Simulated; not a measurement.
# 1T-SbTeI monolayer: gap against applied field, fitted and tested on a withheld row

System: 1T-SbTeI monolayer, 1 I, 1 Sb and 1 Te in the cell. Cell as run: a = 4.240, b = 4.240, c = 21.746 Å, angles 90.0, 90.0, 120.0°, 3 atoms. From the study “1T-SbTeI monolayer in a perpendicular field”.

Method: plane-wave DFT, PBE-D3(BJ), built-in PAW; response to a field along the normal, atoms held. Semilocal functionals give gaps that are too small, and excitons are not included. The field series itself is without spin-orbit coupling.

The smaller of the gaps on the path and on the k-mesh, counted as 0 under 0.03 eV.

Results; the value marked ? is withheld:

```tsv
applied field (V/Å)	gap (eV)
-0.3	1.2774
-0.1	1.2711
0	?
0.1	1.2643
0.5	1.2491
```

**Question.** What gap should the row at applied field = 0 V/Å hold? Fit a suitable law to the other rows.

**Law.** A field shifts band edges to first order where they sit on different layers and to second order through mixing, so the gap is fitted as a parabola in the field. In symbols, E_g = c0 + c1 F + c2 F², with gap in eV.

**Fit.** Least squares on 4 rows gives c0 = 1.26777, c1 = -0.034064 and c2 = -0.0065341.

```tsv
applied field (V/Å)	computed	fit	computed − fit
-0.3	1.2774	1.27740	0.00000
-0.1	1.2711	1.27111	-0.00001
0.1	1.2643	1.26430	0.00000
0.5	1.2491	1.24910	0.00000
```

The linear term is -0.0341 eV per V/Å and the quadratic one -0.00653 eV per (V/Å)².

**Prediction.** At applied field = 0 V/Å the law predicts 1.26777 eV. The computed value is 1.2678 eV, within one unit of its last digit of the prediction. The row lies between fitted rows, so this is an interpolation.

Measured cost of this study's runs, whether or not they are used above (PBE-D3(BJ), SbTeI, 3 atoms, k-mesh 12×12×1, cutoff 420 eV), all on 4 threads of Arm Neoverse V1, shared host:

| run | runs | wall time |
| --- | --- | --- |
| SCF, bands and DOS | 2 | 17 to 18 s each |
| SCF and bands | 3 | 13 to 14 s each |

[Logs are printed without paths, hosts, clocks, repeated set-up lines and the standing remarks that a program may print on its own settings, such as how far it seeks lower states.]

[Hosts, paths, dates, database ids (printed as entryN), source tags and the programs' standing remarks are cut or masked in the printed files.]

[Maps of the electrostatic potential energy from the program leave out the sawtooth potential of an applied field or a dipole correction, so their vacuum need not be flat; planar profiles and work functions include it.]
